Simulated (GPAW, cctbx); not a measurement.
## How far are the atoms of AlNi3 from free atoms?

Question: by how much does bonding change the X-ray structure factors of AlNi3, how firmly does DFT give the change, and what does a routine refinement make of it?

The structure was built from the Cu3Au structure type, with a starting volume within about 10 % of a database entry's, and then relaxed; it need not be the stable form. All numbers below are calculated.

**1. Relax the structure**

The density hangs on the geometry, so cell and atoms are relaxed first, with the symmetry held. The cutoff is set higher than for the density because stress converges slowly with plane waves.

Settings: GPAW 26.7.0, PBE, 570 eV, 6×6×6 k-points, Fermi–Dirac width 0.1 eV, spin-polarised, BFGS to 0.03 eV/Å.

```text
cell
1.0
     3.465914447    0.000000000    0.000000000
     0.000000000    3.465914447    0.000000000
     0.000000000    0.000000000    3.465914447
Al Ni
1 3
Direct
0.000000000 0.000000000 0.000000000
0.000000000 0.500000000 0.500000000
0.500000000 0.000000000 0.500000000
0.500000000 0.500000000 0.000000000
```

```console
$ OMP_NUM_THREADS=1 mpirun -n 4 gpaw python run.py > gpaw.log
```

```text
BFGS:    0      -27.146530        1.386739
BFGS:    1      -27.221985        1.145245
BFGS:    2      -27.393887        0.097401
BFGS:    3      -27.395471        0.008391
cell  3.5737 3.5737 3.5737  90.00 90.00 90.00
volume 45.641 A^3, largest force 0.000 eV/A, largest stress 0.12 GPa
```

After 3 steps the volume has changed by +9.6 % and the energy by -0.249 eV; the largest stress left is 0.12 GPa. It took 72 s on 4 cores of Arm Neoverse N1 (shared host), peak memory 0.86 GiB.

Relaxed structure: Pm-3m (no. 221), a = 3.5737 Å, b = 3.5737 Å, c = 3.5737 Å, α = 90.00°, β = 90.00°, γ = 90.00°.

```csv
atom,mult.,x,y,z
Ni1,3,0,1/2,1/2
Al1,1,0,0,0
```

**2. Density and charge transfer**

X-rays see the whole electron density, so the PAW density is rebuilt with its core regions. Subtracting spherical free atoms from the same code cancels the cores and leaves the deformation density Δρ, the part due to bonding.

Settings: PBE, 450 eV, 7×7×7 k-points, Fermi–Dirac width 0.1 eV, spin-polarised; primitive cell of 4 atoms.

```console
$ OMP_NUM_THREADS=1 mpirun -n 4 gpaw python run.py > gpaw.log
```

```text
|iter:   1|       0s |  -26.448277 | +0.50 |       |  +4.5070|
|iter:   2|       2s |  -26.482868 | -1.71 | -1.03 |  +4.3471|
|iter:   3|       3s |  -27.140909 | -2.59 | -1.09 |  +3.0332|
...
|iter:  11|      15s |  -27.286171c| -5.27 | -3.63 |  +0.4674|
|iter:  12|      16s |  -27.285655c| -6.16 | -3.99 |  +0.4475|
|iter:  13|      18s |  -27.285587c| -8.11c| -4.50c|  +0.4437|
```

```text
grid (36, 36, 36)  electrons 97.000  moved by bonding 0.557 e
deformation density beyond 0.5 A of the nuclei: max 0.298, min -0.068 e/A^3
atom        x       y       z   Voronoi charge  moment
Ni1    0.0000  0.5000  0.5000     -0.077       0.16
Ni2    0.5000  0.0000  0.5000     -0.077       0.16
Ni3    0.5000  0.5000  0.0000     -0.077       0.16
Al4    0.0000  0.0000  0.0000      0.230      -0.01
mean inner potential of superposed free atoms 25.926 V
total magnetic moment 0.444 muB
```

Deformation density in a plane through the shortest contact of the Ni atom at the origin, in 0.01 e/Å³ (clipped at ±99); x from -1.6 to 4.1 Å, y from 2.4 down to -2.4 Å:

```text
 -1   1  -3  -5   .   .  -2   1   1  -2   .   .  -5  -3   1  -1
  0   1  -1   3  -5  11  -2   0   0  -2  11  -5   3  -1   1   0
  0   0   0   0  -1  -1  -1  -1  -1  -1  -1  -1   0   0   0   0
  0   0   0   1   2   1   0  -1  -1   0   1   2   1   0   0   0
  0   0   0  -1  -3  -2  -1  -1  -1  -1  -2  -3  -1   0   0   0
  0   1  -1   8   .  32  -1   0   0  -1  32   .   8  -1   1   0
 -2   1  -3 -12   .   .  -3   1   1  -3   .   . -12  -3   1  -2
 -1   0  -2  15   .  13  -1   1   1  -1  13   .  15  -2   0  -1
 -1  -1  -1  -2  -3  -2   0   0   0   0  -2  -3  -2  -1  -1  -1
 -1  -1  -1   0   1   1   0   0   0   0   1   1   0  -1  -1  -1
 -1  -1  -1  -1  -2  -1   0   0   0   0  -1  -2  -1  -1  -1  -1
 -1   0  -2   5  -1   5  -1   1   1  -1   5  -1   5  -2   0  -1
 -2   1  -3  10   .   .  -2   1   1  -2   .   .  10  -3   1  -2
```

Atoms in or within 0.15 Å of the plane: Ni (0.0, 0.0), Ni (2.5, 0.0) Å. Dots mark points within about 0.45 Å of a nucleus; large values next to them are atomic features.

Ni gains most (-0.08 e) and Al loses most (+0.23 e), as electronegativity suggests. Along the shortest contact from the Ni atom at the map's origin, Ni–Ni at 2.53 Å, Δρ is +0.01 e/Å³ at the midpoint: little piles up between the atoms. At the midpoints of other shortest contacts it is +0.01 (Ni–Al, 2.53 Å) e/Å³. Point values carry grid noise of about 0.01 e/Å³. The cell's moment is 0.44 μB; the largest inside an atomic sphere is 0.16 μB. The run needed 13 iterations, 28 s.

**3. Structure factors**

The Fourier components of Δρ, added to those of the free atoms, give the static X-ray structure factors; the Mott–Bethe relation turns them into the Fourier components V of the potential that fast electrons feel.

```text
static structure factors of the conventional cell: F in electrons, V (Mott-Bethe) in volts
   h  k  l      d  |F| table  |F| free   |F| DFT   change   |V| free  |V| DFT  change %
   0  1  0  3.5737    14.067    14.042    14.218    0.175     1.228    1.003    -18.3
   0  1  1  2.5270    13.034    12.948    13.111    0.162     1.316    1.212     -7.9
   1  1  1  2.0633    70.554    70.191    70.206    0.015    11.462   11.455     -0.1
   0  2  0  1.7869    66.236    65.857    65.803   -0.054     9.986   10.003      0.2
   0  2  1  1.5982    10.547    10.461    10.501    0.040     1.164    1.154     -0.9
   1  2  1  1.4590     9.912     9.850     9.828   -0.022     1.101    1.106      0.4
   0  2  2  1.2635    53.894    53.727    53.796    0.068     6.938    6.927     -0.2
   1  2  2  1.1912     8.459     8.448     8.415   -0.033     0.934    0.938      0.5
   0  3  0  1.1912     8.459     8.448     8.388   -0.060     0.934    0.942      0.9
   0  3  1  1.1301     8.090     8.087     8.083   -0.004     0.887    0.887      0.1
   1  3  1  1.0775    47.578    47.511    47.554    0.043     5.770    5.765     -0.1
   2  2  2  1.0316    45.831    45.785    45.795    0.009     5.474    5.473     -0.0
   0  3  2  0.9912     7.214     7.228     7.208   -0.020     0.767    0.769      0.3
   1  3  2  0.9551     6.982     7.000     6.995   -0.005     0.733    0.733      0.1
```

The largest X-ray change is +0.17 e on 010, 1.2 % of |F|. For electrons V goes as (Z − F)/g², so a change of F counts against Z − F, which is small at low angle and wherever the atoms' terms cancel: |V| of 010 moves by -18.3 % (1.23 to 1.00 V) against +1.2 % in |F|. The last three rows change by 0.02 e or less, against 0.17 e at the top: the effect is concentrated at low angle. The tabulated Hartree–Fock atoms differ from the free DFT atoms by up to 0.38 e, so the choice of reference atom matters too.

**4. The functional ladder**

The same geometry is run with other functionals, to see whether the bonding signal is larger than the spread between approximations. Free atoms are LDA for LDA and PBE otherwise. Any other changed setting is in the row's label.

| run | ΔF 010 (e) | ΔF 011 (e) | ΔF 022 (e) | q(Ni) (e) | moved (e) | time |
| --- | --- | --- | --- | --- | --- | --- |
| PBE | +0.175 | +0.162 | +0.068 | -0.077 | 0.557 | 28 s |
| LDA | +0.183 | +0.170 | +0.053 | -0.081 | 0.540 | 28 s |
| revPBE | +0.177 | +0.166 | +0.083 | -0.077 | 0.569 | 27 s |

At the base's settings ΔF(010) spans +0.175 to +0.183 e, a spread of 5 % of the PBE value; over the three listed reflections the spread is at most 44 %, so the sign holds and the size hangs on the functional. The magnetic state differs between the runs (cell moments PBE 0.44, LDA 0.00, revPBE 0.50 μB), and that enters the spread. Times are from shared hosts.

**5. Refining ordinary atoms against data with bonding**

Routine crystallography fits spherical atoms. To see the bias, intensities are simulated from tabulated atoms plus the DFT change ΔF, so that bonding alone can misfit (2102 reflections of the full sphere, merged to the counts below, to 0.45 Å, 1 % proportional noise plus counting noise, assumed isotropic U as listed, Δρ smeared by the mean U) and refined with cctbx over different ranges.

| range | data | R1 | GooF | U Ni1 (true 0.009) | U Al1 (true 0.0115) | largest shift (Å) | Δρ max, min (e/Å³) |
| --- | --- | --- | --- | --- | --- | --- | --- |
| all data | 78 | 0.0036 | 1.35 | 0.0090 | 0.0115 | 0.0000 | 0.27, -0.17 |
| low resolution, d > 0.84 | 19 | 0.0028 | 1.26 | 0.0093 | 0.0118 | 0.0000 | 0.07, -0.08 |
| high order, d < 0.75 | 55 | 0.0048 | 1.32 | 0.0090 | 0.0114 | 0.0000 | 0.20, -0.15 |
| occupancies free, d > 0.7 | 28 | 0.0023 | 1.19 | 0.0092 | 0.0113 | 0.0000 | 0.08, -0.09 |

With all data GooF is 1.35, so the misfit of spherical atoms stands above the noise; the top residual peak lies 0.45 Å from Ni and 2.23 Å from Ni. U of Ni1 is off by +3 % at low resolution and by +0 % from high-order data. Those still misfit (GooF 1.32): compact aspherical density near the nuclei scatters to high angle, so the cut doesn't remove it. Symmetry fixes every coordinate, so the shifts are zero by construction. With Ni1 held at 1 and the scale free, the other occupancies refine to Al1 0.992(0.004), within three s.u. of full.

**6. Answer**

Bonding moves 0.56 e in the primitive cell of AlNi3 and changes the structure factors of the conventional cell in the table above by at most 0.17 e (010, 1.2 %), and among reflections above 2 % of the strongest by up to 1.3 % (011). The shortest bond, Ni–Ni, has Δρ = +0.01 e/Å³ at its midpoint. At the base's settings ΔF(010) spans +0.175 to +0.183 e, a spread of 5 % of the PBE value; over the three listed reflections the spread is at most 44 %, so the sign holds and the size hangs on the functional. With all data GooF is 1.35, so the misfit of spherical atoms stands above the noise. Limits: static density, frozen cores, no spin–orbit coupling; a ferromagnetic start is the only order tried, and the real ground state may be antiferromagnetic or insulating.

[Outputs are excerpts: Python notices, other lines and further rows are left out; steps that failed or that the build refused (PBEsol, TPSS) are not shown.]

[Logs are printed without paths, hosts, clocks, repeated set-up lines and the standing remarks that a program may print on its own settings, such as how far it seeks lower states.]
